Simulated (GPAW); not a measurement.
# Work function of 2H-WSeTe monolayer at several levels, part 2 of 3

How far do functional and basis move the work function of 2H-WSeTe monolayer? Where a layer proves gapped, the work function hangs on where the smearing puts the Fermi level, and the band edges take its place.

GPAW 26.7.0; GPAW, PAW setups; layer in a repeated cell with vacuum, relaxation of atoms and in-plane cell (the session's first sound run).

So far, upper work function (eV): step 3 (the slab's potential) 4.60.

### 4. Self-consistent run: xc = "vdW-DF2"

The same geometry under vdW-DF2, to see how far the functional moves the levels against the vacuum (the van der Waals functionals take revPBE setups).

Contents of run.py:

```python
import json
import numpy as np
from ase import Atoms
from gpaw import GPAW, PW

slab = Atoms(
    ['Te', 'W', 'Se'],
    positions=[
        [0.00000, 1.98181, 9.00000],
        [0.00000, 0.00000, 10.86944],
        [0.00000, 1.98181, 12.49548]],
    cell=[[3.43259, -0.0, 0.0], [-1.7163, 2.97272, 0.0], [0.0, 0.0, 21.4955]],
    pbc=[True, True, False])

slab.calc = GPAW(mode=PW(400), xc='vdW-DF2', kpts={'size': (9, 9, 1), 'gamma': True},
                 occupations={'name': 'fermi-dirac', 'width': 0.05}, nbands='160%',
                 convergence={'density': 1e-05}, maxiter=200,
                 poissonsolver={'dipolelayer': 'xy'},
                 symmetry={'tolerance': 1e-3}, txt='slab.txt')
result = {}
energy = slab.get_potential_energy()
fermi = slab.calc.get_fermi_level()
v = slab.calc.get_electrostatic_potential().mean((0, 1)) - fermi
n = slab.calc.get_pseudo_density().mean((0, 1))
L = slab.cell[2, 2]
z = np.arange(len(v)) * L / len(v)
low, high = slab.positions[:, 2].min(), slab.positions[:, 2].max()
below, above = np.interp([low - 6.8, high + 6.8], z, v)
slopes = [np.interp(x, z, np.gradient(v, z)) for x in (low - 6.8, high + 6.8)]
eps = np.array([[slab.calc.get_eigenvalues(k, s) for k in range(len(slab.calc.get_ibz_k_points()))]
                for s in range(slab.calc.get_number_of_spins())]) - fermi
top, bottom = eps[eps < 0].max(), eps[eps > 0].min()
dipole = slab.get_dipole_moment()[2]
print(f'energy {energy:.4f} eV, Fermi level {fermi:.4f} eV, dipole {dipole:.5f} e A')
print(f'potential 6.8 A off the faces, from the Fermi level: lower {below:.4f} eV, upper {above:.4f} eV')
print(f'slope of the potential there: lower {slopes[0]:.5f}, upper {slopes[1]:.5f} eV/A')
print(f'nearest levels on the mesh: {top:.4f} and {bottom:.4f} eV')
print('magnetic moment', round(slab.get_magnetic_moment(), 3))
result.update(energy=energy, fermi=fermi, dipole=dipole, below=below, above=above, slopes=slopes, edges=[top, bottom],
              z=z.tolist(), v=v.tolist(), n=n.tolist(), positions=slab.positions.tolist(),
              forces=slab.get_forces(apply_constraint=False).tolist(), moments=slab.get_magnetic_moments().tolist())
json.dump(result, open('result.json', 'w'))
```

Launch:

```bash
$ OMP_NUM_THREADS=1 OPENBLAS_NUM_THREADS=1 python run.py
```

The job ended after 29 s (1 thread of Arm Neoverse V1, shared host; peak memory 0.32 GiB).

This step gave:

| Property | Result |
| --- | --- |
| dipole along the normal | -0.04157 e·Å |
| levels nearest the Fermi level on the mesh | -0.6516, 0.6347 eV from the Fermi level |
| upper work function | 5.010 eV |
| lower work function | 4.277 eV |
| upper ionisation energy | 5.662 eV |

Electrostatic potential energy of an electron (without an applied field's), less the Fermi level, planar mean against z:

```
z (Å)  electrostatic potential energy of an electron (without an applied field's), less the Fermi level, planar mean (eV)
    0                                                                                                                4.64
    1                                                                                                                4.28
    2                                                                                                                4.28
    3                                                                                                                4.28
    4                                                                                                                4.28
    5                                                                                                                4.27
    6                                                                                                                4.25
    7                                                                                                                3.95
    8                                                                                                              -0.218
    9                                                                                                               -22.9
   10                                                                                                               -5.47
   11                                                                                                               -19.5
   12                                                                                                               -8.66
   13                                                                                                               -5.70
   14                                                                                                                4.34
   15                                                                                                                4.97
   16                                                                                                                5.01
   17                                                                                                                5.01
   18                                                                                                                5.01
   19                                                                                                                5.01
   20                                                                                                                5.01
   21                                                                                                                5.01
```

The pseudo valence density, planar mean oscillates, so the rows of the table below give means over windows of 1 Å about each position, cut where the curve ends. Its maxima inside the range that stand out by 2 % of the span (Å: e/Å³): 8.4: 0.303, 11.0: 1.26, 12.9: 0.358. Its minima: 9.0: 0.113, 12.5: 0.211.

The pseudo valence density, planar mean by z; means over each step:

```
z (Å)  pseudo valence density, planar mean (e/Å³)
    5                                      8.8e-5
    6                                     0.00122
    7                                      0.0169
    8                                       0.171
    9                                       0.232
   10                                       0.457
   11                                       0.961
   12                                       0.406
   13                                       0.258
   14                                      0.0421
   15                                     0.00252
   16                                      1.6e-4
   17                                      1.5e-5
```

Force by atom:

```
atom  x (eV/Å)  y (eV/Å)  z (eV/Å)  size
 Te1      0.00      0.00     -0.99  0.99
  W2      0.00      0.00     -0.02  0.02
 Se3      0.00      0.00      1.01  1.01
```

The highest filled level lies 0.652 eV under the Fermi level, so the ionisation energy from the upper face is 5.010 + 0.652 = 5.662 eV, against 5.281 eV in the base run.

### 5. Self-consistent run: xc = "LDA"

The same geometry under LDA, to see how far the functional moves the levels against the vacuum.

Changes to run.py since step 4:

```diff
@@ -14,3 +14,3 @@
 
-slab.calc = GPAW(mode=PW(400), xc='vdW-DF2', kpts={'size': (9, 9, 1), 'gamma': True},
+slab.calc = GPAW(mode=PW(400), xc='LDA', kpts={'size': (9, 9, 1), 'gamma': True},
                  occupations={'name': 'fermi-dirac', 'width': 0.05}, nbands='160%',
```

It took 19 s on 1 thread; peak memory 0.19 GiB.

Numbers from this step:

- dipole along the normal: -0.03796 e·Å
- levels nearest the Fermi level on the mesh: -0.6717, 0.6737 eV from the Fermi level
- upper work function: 4.882 eV
- lower work function: 4.213 eV
- upper ionisation energy: 5.553 eV

The highest filled level lies 0.672 eV under the Fermi level, so the ionisation energy from the upper face is 4.882 + 0.672 = 5.553 eV, against 5.281 eV in the base run.

### 6. Self-consistent run: xc = "revPBE"

The same geometry under revPBE, to see how far the functional moves the levels against the vacuum.

Changes to run.py since step 5:

```diff
@@ -14,3 +14,3 @@
 
-slab.calc = GPAW(mode=PW(400), xc='LDA', kpts={'size': (9, 9, 1), 'gamma': True},
+slab.calc = GPAW(mode=PW(400), xc='revPBE', kpts={'size': (9, 9, 1), 'gamma': True},
                  occupations={'name': 'fermi-dirac', 'width': 0.05}, nbands='160%',
```

Run time: 21 s. Hardware: 1 thread; peak memory 0.19 GiB.

Numbers from this step:

| Quantity | Value |
| --- | --- |
| dipole along the normal | -0.03876 e·Å |
| levels nearest the Fermi level on the mesh | -0.6790, 0.6812 eV from the Fermi level |
| upper work function | 4.498 eV |
| lower work function | 3.814 eV |
| upper ionisation energy | 5.177 eV |

The electrostatic potential energy of an electron (without an applied field's), less the Fermi level, planar mean by z:

```
z (Å)  electrostatic potential energy of an electron (without an applied field's), less the Fermi level, planar mean (eV)
  0.0                                                                                                                4.16
  0.5                                                                                                                3.81
  1.0                                                                                                                3.81
  1.5                                                                                                                3.81
  2.0                                                                                                                3.81
  2.5                                                                                                                3.81
  3.0                                                                                                                3.81
  3.5                                                                                                                3.81
  4.0                                                                                                                3.81
  4.5                                                                                                                3.81
  5.0                                                                                                                3.81
  5.5                                                                                                                3.81
  6.0                                                                                                                3.80
  6.5                                                                                                                3.75
  7.0                                                                                                                3.56
  7.5                                                                                                                2.78
  8.0                                                                                                              -0.365
  8.5                                                                                                               -10.8
  9.0                                                                                                               -22.9
  9.5                                                                                                               -11.6
 10.0                                                                                                               -5.32
 10.5                                                                                                               -14.3
 11.0                                                                                                               -19.4
 11.5                                                                                                               -8.32
 12.0                                                                                                               -8.61
 12.5                                                                                                               -19.1
 13.0                                                                                                               -5.84
 13.5                                                                                                                2.00
 14.0                                                                                                                3.94
 14.5                                                                                                                4.37
 15.0                                                                                                                4.47
 15.5                                                                                                                4.49
 16.0                                                                                                                4.50
 16.5                                                                                                                4.50
 17.0                                                                                                                4.50
 17.5                                                                                                                4.50
 18.0                                                                                                                4.50
 18.5                                                                                                                4.50
 19.0                                                                                                                4.50
 19.5                                                                                                                4.50
 20.0                                                                                                                4.50
 20.5                                                                                                                4.50
 21.0                                                                                                                4.50
```

The highest filled level lies 0.679 eV under the Fermi level, so the ionisation energy from the upper face is 4.498 + 0.679 = 5.177 eV, against 5.281 eV in the base run.

### 7. Self-consistent run: xc = "RPBE"

The same geometry under RPBE, to see how far the functional moves the levels against the vacuum.

Changes to run.py since step 6:

```diff
@@ -14,3 +14,3 @@
 
-slab.calc = GPAW(mode=PW(400), xc='revPBE', kpts={'size': (9, 9, 1), 'gamma': True},
+slab.calc = GPAW(mode=PW(400), xc='RPBE', kpts={'size': (9, 9, 1), 'gamma': True},
                  occupations={'name': 'fermi-dirac', 'width': 0.05}, nbands='160%',
```

Elapsed: 21 s, on 1 thread; peak memory 0.19 GiB.

This step gave:

* dipole along the normal: -0.03915 e·Å
* levels nearest the Fermi level on the mesh: -0.6790, 0.6816 eV from the Fermi level
* lower work function: 3.808 eV

Electrostatic potential energy of an electron (without an applied field's), less the Fermi level, planar mean against z:

```
z (Å)  electrostatic potential energy of an electron (without an applied field's), less the Fermi level, planar mean (eV)
  0.0                                                                                                                4.15
  0.5                                                                                                                3.81
  1.0                                                                                                                3.81
  1.5                                                                                                                3.81
  2.0                                                                                                                3.81
  2.5                                                                                                                3.81
  3.0                                                                                                                3.81
  3.5                                                                                                                3.81
  4.0                                                                                                                3.81
  4.5                                                                                                                3.81
  5.0                                                                                                                3.81
  5.5                                                                                                                3.80
  6.0                                                                                                                3.79
  6.5                                                                                                                3.74
  7.0                                                                                                                3.55
  7.5                                                                                                                2.76
  8.0                                                                                                              -0.392
  8.5                                                                                                               -10.8
  9.0                                                                                                               -22.9
  9.5                                                                                                               -11.6
 10.0                                                                                                               -5.34
 10.5                                                                                                               -14.3
 11.0                                                                                                               -19.4
 11.5                                                                                                               -8.35
 12.0                                                                                                               -8.64
 12.5                                                                                                               -19.1
 13.0                                                                                                               -5.87
 13.5                                                                                                                1.98
 14.0                                                                                                                3.93
 14.5                                                                                                                4.36
 15.0                                                                                                                4.47
 15.5                                                                                                                4.49
 16.0                                                                                                                4.50
 16.5                                                                                                                4.50
 17.0                                                                                                                4.50
 17.5                                                                                                                4.50
 18.0                                                                                                                4.50
 18.5                                                                                                                4.50
 19.0                                                                                                                4.50
 19.5                                                                                                                4.50
 20.0                                                                                                                4.50
 20.5                                                                                                                4.50
 21.0                                                                                                                4.50
```

The highest filled level lies 0.679 eV under the Fermi level, so the ionisation energy from the upper face is 4.498 + 0.679 = 5.177 eV, against 5.281 eV in the base run.

(Continued in part 3 of 3.)

[Logs are printed without paths, hosts, clocks, repeated set-up lines and the standing remarks that a program may print on its own settings, such as how far it seeks lower states.]

[Hosts, paths, dates, database ids (printed as entryN), source tags and the programs' standing remarks are cut or masked in the printed files.]
